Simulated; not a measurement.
# NaTaS3 (model cell, started as cubic perovskite with Ta in the octahedra): a soft mode frozen in, part 2 of 3

Aim: this structure of NaTaS3 (model cell, started as cubic perovskite with Ta in the octahedra) is to be tested for unstable modes, and one is followed downhill.

DFT PBE, scalar-relativistic, plane waves, PAW; PAW set soft_1.

So far, highest frequency on the path or at a solved wavevector (cm⁻¹): step 2 (phonons on a q mesh) 493. Also lowest frequency on the path (cm⁻¹): step 2 -143.

The structure was built from a prototype and need not be the compound's stable phase.

### Step 4. The mode frozen in, largest atomic shift 0.04 Å

The atoms are moved along the unstable eigenvector, the largest shift by 0.04 Å, with the cell fixed.

The input, input.yaml:

```yaml
crystal:
  lattice:
    - [4.8341712185, 4.8341712185, 0.0]
    - [4.8341712185, 0.0, 4.8341712185]
    - [4.8341712185, 0.0, -4.8341712185]
  atoms:
    - { symbol: Na, position: [0.0, 0.0, 0.0] }
    - { symbol: Na, position: [0.0, 0.5, 0.5] }
    - { symbol: Ta, position: [0.5, 0.25, 0.75] }
    - { symbol: Ta, position: [0.5, 0.75, 0.25] }
    - { symbol: S, position: [0.5, 0.0020686069, -0.0020686069] }
    - { symbol: S, position: [0.5, 0.4979313931, 0.5020686069] }
    - { symbol: S, position: [-0.0082744277, 0.5041372138, 0.0041372138] }
    - { symbol: S, position: [0.0082744277, -0.0041372138, 0.4958627862] }
    - { symbol: S, position: [0.5, 0.0020686069, 0.5020686069] }
    - { symbol: S, position: [0.5, 0.4979313931, -0.0020686069] }
kpoints:
  mp_grid: { grid: [8, 8, 8] }
hamiltonian:
  xc: pbe
  pseudopotentials: { kind: paw, paw: { folder: soft_1 } }
scf:
  occupations: { method: methfessel_paxton, width: 0.2 }
output:
  forces: true
  stress: true
  eigenvalues: true
```

The run is started by

```sh
$ dft run input.yaml --threads 4 --pin off --max-ram 16384MiB --backend cpu --events-out ev --progress --plain --runs-dir out
```

Numbers of over 12 decimals in the logs are rounded to 6 here.

Output:

```text
[...]
Crystal: 10 atoms, lattice volume = 225.942 Å³
Basis set: ecut = 420 eV, 4477 PW (Γ), exchange–correlation on 96×96×96 points (8 copies of the dense FFT grid, shifted against one another)
Bands: 50, of which v1, the nominal top of the filled ones, is band 40 counted from 1 (39 counted from 0)
Symmetry: 16 space group operations
[...]
k-points: 59 of 512
[...]
k-point 0: bands = [... 36 lower, 5.5535, 5.6846, 5.6846, 5.7283, 6.3305, 6.3712, 6.3712, 8.1954, ... 6 higher]
  k-point 1: bands = [... 36 lower, 5.3647, 6.0414, 6.0528, 6.1555, 6.2322, 6.3317, 6.3564, 8.4650, ... 6 higher]
  k-point 2: bands = [... 36 lower, 5.1709, 5.9038, 5.9220, 6.0725, 6.6030, 6.7523, 6.7681, 8.4682, ... 6 higher]
  k-point 58: bands = [... 36 lower, 4.5549, 5.3817, 5.3817, 5.7840, 6.3044, 8.2397, 8.5898, 8.5898, ... 6 higher]
[key lines of the parts left out:]
SCF converged after 10 iterations
Free energy (F): -28260.259469 eV
Fermi energy:    6.215108 eV
P = ⅓ Tr σ = 0.0144 GPa (0.144 kbar)
```

Wall time 13 s (4 threads of Arm Neoverse V1, shared host); peak memory 0.87 GiB; 50 s of CPU time.

Numbers from this step:

```yaml
pressure: 0.01437 GPa
gap_on_the_k_mesh: 0.01860 eV
energy_from_the_undistorted_cell: -0.961 meV/atom
```

The energy, extrapolated to zero smearing, is -0.96 meV/atom against the undistorted cell.

The run ends at a pressure of 0.01 GPa, with forces up to 0.043 eV/Å.

### Step 5. Energy along the mode, all amplitudes (two of the runs are shown above)

An imaginary frequency means negative curvature, so the energy should fall and then rise again as anharmonic terms take over.

This step gave:

- depth at the lowest point sampled: 0.961 meV/atom
- largest atomic shift at that point: 0.04 Å

Table of energy from the parent by largest atomic shift:

| largest atomic shift (Å) | energy from the parent (meV/atom) |
| --- | --- |
| 0.0000 | 0 |
| 0.0400 | -0.961 |
| 0.0800 | 0.131 |
| 0.1400 | 14.3 |

Displacement at unit largest shift by atom:

| atom | x (Å) | y (Å) | z (Å) | size |
| --- | --- | --- | --- | --- |
| Na1 | 0.00 | 0.00 | 0.00 | 0.00 |
| Na2 | 0.00 | 0.00 | 0.00 | 0.00 |
| Ta3 | 0.00 | 0.00 | 0.00 | 0.00 |
| Ta4 | 0.00 | 0.00 | 0.00 | 0.00 |
| S5 | 0.00 | 0.00 | 0.50 | 0.50 |
| S6 | 0.00 | 0.00 | -0.50 | 0.50 |
| S7 | 0.00 | -1.00 | 0.00 | 1.00 |
| S8 | 0.00 | 1.00 | 0.00 | 1.00 |
| S9 | 0.50 | 0.00 | 0.00 | 0.50 |
| S10 | -0.50 | 0.00 | 0.00 | 0.50 |

The lowest of the steps tried is at 0.04 Å, 0.961 meV/atom below the parent; the bottom of the well need not coincide with a step.

### Step 6. Relaxing from the distorted cell

Starting from the lowest point found, all atoms and the cell are let go, so that strain and other modes of the same symmetry can join in.

input.yaml: that of step 4 with these lines changed.

```diff
@@ -27 +27,6 @@
   eigenvalues: true
+relax:
+  adjacent_minimum: "off"
+  f_tol: 0.002
+  max_steps: 120
+  cell: { stress_tol: 0.03 }
```

Output:

```text
[...]
Crystal: 10 atoms, lattice volume = 225.942 Å³
Basis set: ecut = 420 eV, 4477 PW (Γ), exchange–correlation on 96×96×96 points (8 copies of the dense FFT grid, shifted against one another)
Bands: 50, of which v1, the nominal top of the filled ones, is band 40 counted from 1 (39 counted from 0)
Symmetry: 16 space group operations
[...]
k-points: 59 of 512
[...]
SCF iter   1: F=—  HF=-28261.027755 eV  |F-HF|=—  |Δ(HF+E_count)|=         —  Δρ=3.74e-2  dr2=2.17e0  ethr=3.10e-3  ⟨swp⟩=8.1  Hψ=12369  notcnv=0
[...]
SCF iter  10: F=-28260.259469 eV  HF=-28260.259469 eV  |F-HF|=1.12e-8  |Δ(HF+E_count)|=   1.44e-7  S|Δr|=    0.00e0  Δρ=1.78e-6  dr2=7.43e-9  ethr=1.25e-10  ⟨swp⟩=12.8  Hψ=12151  notcnv=0
SCF 1 converged in 10 iterations: F = -28260.259469 eV  dr2 = 7.43e-9
[...]
relax step   1: F+E_penalty+E_count = -28260.25946917 eV  Δ(F+E_penalty+E_count) = +0.000e0 eV  max|allowed force component| = 4.311e-2 eV/Å  Δτ_max = 0.0000 Å  P = +0.014 GPa  Ω = 225.942 Å³  (10 SCF iters, dr2 threshold 1.00e-7 eV, accepted)
Crystal: 10 atoms, lattice volume = 226.024 Å³
[...]
SCF iter   5: F=-28260.259818 eV  HF=-28260.259818 eV  |F-HF|=2.59e-8  |Δ(HF+E_count)|=   8.30e-8  S|Δr|=    0.00e0  Δρ=2.55e-6  dr2=3.48e-8  ethr=1.45e-10  ⟨swp⟩=4.6  Hψ=11181  notcnv=0
SCF 2 converged in 5 iterations: F = -28260.259818 eV  dr2 = 3.48e-8
relax step   2: F+E_penalty+E_count = -28260.25981808 eV  Δ(F+E_penalty+E_count) = -3.489e-4 eV  max|allowed force component| = 3.497e-2 eV/Å  Δτ_max = 0.0027 Å  P = -0.003 GPa  Ω = 226.024 Å³  energy of the carried Pulay correction = -8.805e-6 eV  (5 SCF iters, dr2 threshold 1.16e-7 eV, accepted)
Crystal: 10 atoms, lattice volume = 226.040 Å³
[...]
SCF iter   6: F=-28260.260056 eV  HF=-28260.260056 eV  |F-HF|=2.00e-9  |Δ(HF+E_count)|=   4.43e-8  S|Δr|=    0.00e0  Δρ=3.26e-6  dr2=1.88e-8  ethr=9.55e-11  ⟨swp⟩=7.5  Hψ=12325  notcnv=0
SCF 3 converged in 6 iterations: F = -28260.260056 eV  dr2 = 1.88e-8
relax step   3: F+E_penalty+E_count = -28260.26005631 eV  Δ(F+E_penalty+E_count) = -2.382e-4 eV  max|allowed force component| = 3.029e-2 eV/Å  Δτ_max = 0.0105 Å  P = +0.053 GPa  Ω = 226.040 Å³  energy of the carried Pulay correction = -1.055e-5 eV  (6 SCF iters, dr2 threshold 7.64e-8 eV, accepted)
[...]
relax step   4: F+E_penalty+E_count = -28260.26017381 eV  Δ(F+E_penalty+E_count) = -1.175e-4 eV  max|allowed force component| = 1.344e-2 eV/Å  Δτ_max = 0.0043 Å  P = -0.023 GPa  Ω = 226.180 Å³  energy of the carried Pulay correction = -2.540e-5 eV  (6 SCF iters, dr2 threshold 5.73e-8 eV, accepted)
[...]
relax step   5: F+E_penalty+E_count = -28260.26015119 eV  Δ(F+E_penalty+E_count) = +2.262e-5 eV  max|allowed force component| = 2.189e-2 eV/Å  Δτ_max = 0.0012 Å  P = -0.003 GPa  Ω = 226.121 Å³  energy of the carried Pulay correction = -1.917e-5 eV  (5 SCF iters, dr2 threshold 1.13e-8 eV, rejected (line search))
[...]
relax step   6: F+E_penalty+E_count = -28260.26019581 eV  Δ(F+E_penalty+E_count) = -2.200e-5 eV  max|allowed force component| = 2.165e-3 eV/Å  Δτ_max = 0.0006 Å  P = -0.002 GPa  Ω = 226.128 Å³  energy of the carried Pulay correction = -1.989e-5 eV  (7 SCF iters, accepted)
[...]
relax step   7: F+E_penalty+E_count = -28260.26019580 eV  Δ(F+E_penalty+E_count) = +1.043e-8 eV  max|allowed force component| = 9.790e-4 eV/Å  Δτ_max = 0.0003 Å  P = -0.001 GPa  Ω = 226.129 Å³  energy of the carried Pulay correction = -2.003e-5 eV  (6 SCF iters, dr2 threshold 2.93e-10 eV, accepted)
[...]
SCF iter   6: F=-28260.260220 eV  HF=-28260.260220 eV  |F-HF|=7.28e-12  |Δ(HF+E_count)|=  4.73e-11  S|Δr|=    0.00e0  Δρ=5.56e-8  dr2=3.92e-12  ethr=1.00e-12  ⟨swp⟩=5.5  Hψ=12942  notcnv=0
SCF 8 converged in 6 iterations: F = -28260.260220 eV  dr2 = 3.92e-12
relax step   8: F+E_penalty+E_count = -28260.26022013 eV  Δ(F+E_penalty+E_count) = -2.433e-5 eV  max|allowed force component| = 9.805e-4 eV/Å  Δτ_max = 0.0000 Å  P = -0.001 GPa  Ω = 226.129 Å³  stress off target by 1.26e-3 GPa  SCF on the basis re-selected at this cell (its energy is not comparable with the rows above)  (6 SCF iters)
basis re-selected at this cell: Δ(F+E_penalty+E_count) = -2.433e-5 eV, ΔP = -0.000 GPa vs the last step (what re-selecting the basis moved, of the pressure what is left beyond the Pulay correction that the steps carried, after the strain that the cell walked since its last selection, with what the two solves' SCF thresholds leave and, on support functions, any second-order correction that the steps lacked; it is no m [...]
SCF converged after 6 iterations
[...]
Free energy (F): -28260.260220 eV
[...]
Internal energy: -28260.268264 eV  (E = F + TS)
E sigma→0 (E₀):  -28260.262231 eV
Entropy (-TS):   0.008044 eV (0.804 meV/atom)
Fermi energy:    6.205783 eV
[...]
--- Forces (eV/Å), atoms counted from 1 ---
  atom   1  Na     0.00000000     0.00000000     0.00000000
  atom   2  Na     0.00000000     0.00000000     0.00000000
  atom   3  Ta     0.00000000     0.00000000     0.00000000
  atom   4  Ta     0.00000000    -0.00000000     0.00000000
  atom   5  S     -0.00000000     0.00000000    -0.00049769
  atom   6  S      0.00000000     0.00000000     0.00049769
  atom   7  S      0.00000000     0.00098048     0.00000000
  atom   8  S      0.00000000    -0.00098048     0.00000000
  atom   9  S     -0.00049769     0.00000000     0.00000000
  atom  10  S      0.00049769     0.00000000     0.00000000
  max |Σ_I F_I| component: 3.25e-18 eV/Å
--- Stress (GPa, compression-positive) ---
       -0.001262       0.000000       0.000000
        0.000000      -0.000804       0.000000
        0.000000       0.000000      -0.001262
  P = ⅓ Tr σ = -0.0011 GPa (-0.011 kbar)
--- Band table (eV; the first three rows and the last of 59) ---
  k-point 0: bands = [... 36 lower, 5.5448, 5.6577, 5.6577, 5.7205, 6.3232, 6.3824, 6.3824, 8.1781, ... 6 higher]
  k-point 1: bands = [... 36 lower, 5.3565, 6.0006, 6.0123, 6.1478, 6.2255, 6.3579, 6.3814, 8.4473, ... 6 higher]
  k-point 2: bands = [... 36 lower, 5.1629, 5.8818, 5.9093, 6.0573, 6.6035, 6.7493, 6.7731, 8.4592, ... 6 higher]
  k-point 58: bands = [... 36 lower, 4.5482, 5.3743, 5.3743, 5.7754, 6.2974, 8.2317, 8.5729, 8.5729, ... 6 higher]
--- Relaxed structure (7 steps of the walk, 6 accepted, 1 SCFs on fresh bases) ---
  F+E_penalty+E_count = -28260.26022013 eV   max|allowed force component| = 9.805e-4 eV/Å   (the final SCF, on the basis selected at the relaxed cell)
  cell:  # Å, volume = 226.1294 Å³
    - [4.833602, 4.839330, 0.0]
    - [4.833602, 0.0, 4.833602]
    - [4.833602, 0.0, -4.833602]
  atoms:
    - { symbol: Na, position: [0, 0, 0] }
    - { symbol: Na, position: [0, 0.5, 0.5] }
    - { symbol: Ta, position: [0.5, 0.25, 0.75] }
    - { symbol: Ta, position: [0.5, 0.75, 0.25] }
    - { symbol: S, position: [0.5, 0.00256234, -0.00256234] }
    - { symbol: S, position: [0.5, 0.497438, 0.502562] }
    - { symbol: S, position: [-0.010287, 0.505143, 0.00514346] }
    - { symbol: S, position: [0.010287, -0.00514346, 0.494857] }
    - { symbol: S, position: [0.5, 0.00256234, 0.502562] }
    - { symbol: S, position: [0.5, 0.497438, -0.00256234] }
```

It took 85 s on 4 threads; peak memory 0.92 GiB.

The steps of the relaxation:

| step | energy less that of the first step (eV) | largest force component (eV/Å) | pressure (GPa) | volume (Å³) |
| --- | --- | --- | --- | --- |
| 1 | 0.0000 | 0.0431 | 0.01 | 225.94 |
| 2 | -0.0003 | 0.0350 | 0.00 | 226.02 |
| 3 | -0.0006 | 0.0303 | 0.05 | 226.04 |
| 4 | -0.0007 | 0.0134 | -0.02 | 226.18 |
| 5 | -0.0007 | 0.0219 | 0.00 | 226.12 |
| 6 | -0.0007 | 0.0022 | 0.00 | 226.13 |
| 7 | -0.0007 | 0.0010 | 0.00 | 226.13 |
| 8* | -0.0008 | 0.0010 | 0.00 | 226.13 |

Relaxation steps marked * repeat the geometry before them on a plane-wave basis chosen anew for their cell, so energy and pressure can jump there. Relaxation step 5 was tried and not accepted.

Forces are held to the 16 operations that the run works with; a distortion that breaks them can't arise in this run.

| conventional cell, symmetrised | before | after | change |
| --- | --- | --- | --- |
| a (Å) | 6.837 | 6.836 | -0.0 % |
| b (Å) | 6.837 | 6.836 | -0.0 % |
| c (Å) | 9.668 | 9.679 | +0.1 % |
| volume (Å³/atom) | 22.59 | 22.61 | +0.1 % |

Numbers from this step:

- pressure: -0.001110 GPa
- volume per atom: 22.61 Å³
- gap on the k-mesh: 0.01982 eV

The distorted start has space group I4/mmm; the relaxation ends in I4/mmm.

### Step 7. The new phase in its own primitive cell

The relaxed structure is symmetrised, reduced to its primitive cell and relaxed tightly, as its phonons need.

input.yaml, the sections that differ from step 6:

```yaml
crystal:
  lattice:
    - [-3.4178727514, 3.4178727514, 4.8393296608]
    - [3.4178727514, -3.4178727514, 4.8393296608]
    - [3.4178727514, 3.4178727514, -4.8393296608]
  atoms:
    - { symbol: Na, position: [0.75, 0.25, 0.5] }
    - { symbol: Na, position: [0.25, 0.75, 0.5] }
    - { symbol: Ta, position: [0.0, 0.0, 0.0] }
    - { symbol: Ta, position: [0.5, 0.5, 0.0] }
    - { symbol: S, position: [0.7525623402, 0.2474376598, 0.0] }
    - { symbol: S, position: [0.2474376598, 0.7525623402, 0.0] }
    - { symbol: S, position: [0.7448565437, 0.7448565437, 0.0] }
    - { symbol: S, position: [0.2551434563, 0.2551434563, 0.0] }
    - { symbol: S, position: [0.2474376598, 0.2474376598, 0.4948753195] }
    - { symbol: S, position: [0.7525623402, 0.7525623402, 0.5051246805] }
relax:
  adjacent_minimum: "off"
  f_tol: 0.001
  max_steps: 60
  cell: { stress_tol: 0.01 }
# kpoints, hamiltonian, scf, output: as in step 6
```

Output:

```text
[...]
Crystal: 10 atoms, lattice volume = 226.129 Å³
Basis set: ecut = 420 eV, 4477 PW (Γ), exchange–correlation on 96×96×96 points (8 copies of the dense FFT grid, shifted against one another)
Bands: 50, of which v1, the nominal top of the filled ones, is band 40 counted from 1 (39 counted from 0)
Symmetry: 16 space group operations
[...]
k-points: 59 of 512
[...]
- { symbol: Na, position: [0.250000, 0.75, 0.5] }
    - { symbol: Ta, position: [0, 0, 0] }
    - { symbol: Ta, position: [0.5, 0.5, 0] }
    - { symbol: S, position: [0.752559, 0.247441, 0.0] }
    - { symbol: S, position: [0.247441, 0.752559, 0.0] }
    - { symbol: S, position: [0.744863, 0.744863, 0] }
    - { symbol: S, position: [0.255137, 0.255137, 0] }
    - { symbol: S, position: [0.247441, 0.247441, 0.494882] }
    - { symbol: S, position: [0.752559, 0.752559, 0.505118] }
[key lines of the parts left out:]
SCF converged after 7 iterations
Free energy (F): -28260.260221 eV
Fermi energy:    6.206025 eV
P = ⅓ Tr σ = 0.0002 GPa (0.002 kbar)
```

The job ended after 34 s (4 threads; peak memory 0.91 GiB; 2.3 min of CPU time).

Little changed from the start: no atom moved by 0.005 Å and no cell edge by 0.1 %.

Numbers from this step:

| Item | Value |
| --- | --- |
| pressure | 2.49e-4 GPa |
| gap on the k-mesh | 0.01985 eV |
| direct gap on mesh | 0.01985 eV |

The largest force component left is 0.65 meV/Å and the pressure is 0.000 GPa, within the tolerances set. The cell now holds 22.61 Å³/atom.

[end of part 2 of 3]

[Logs are printed without paths, hosts, clocks, repeated set-up lines and the standing remarks that a program may print on its own settings, such as how far it seeks lower states.]

[Hosts, paths, dates, database ids (printed as entryN), source tags and the programs' standing remarks are cut or masked in the printed files.]
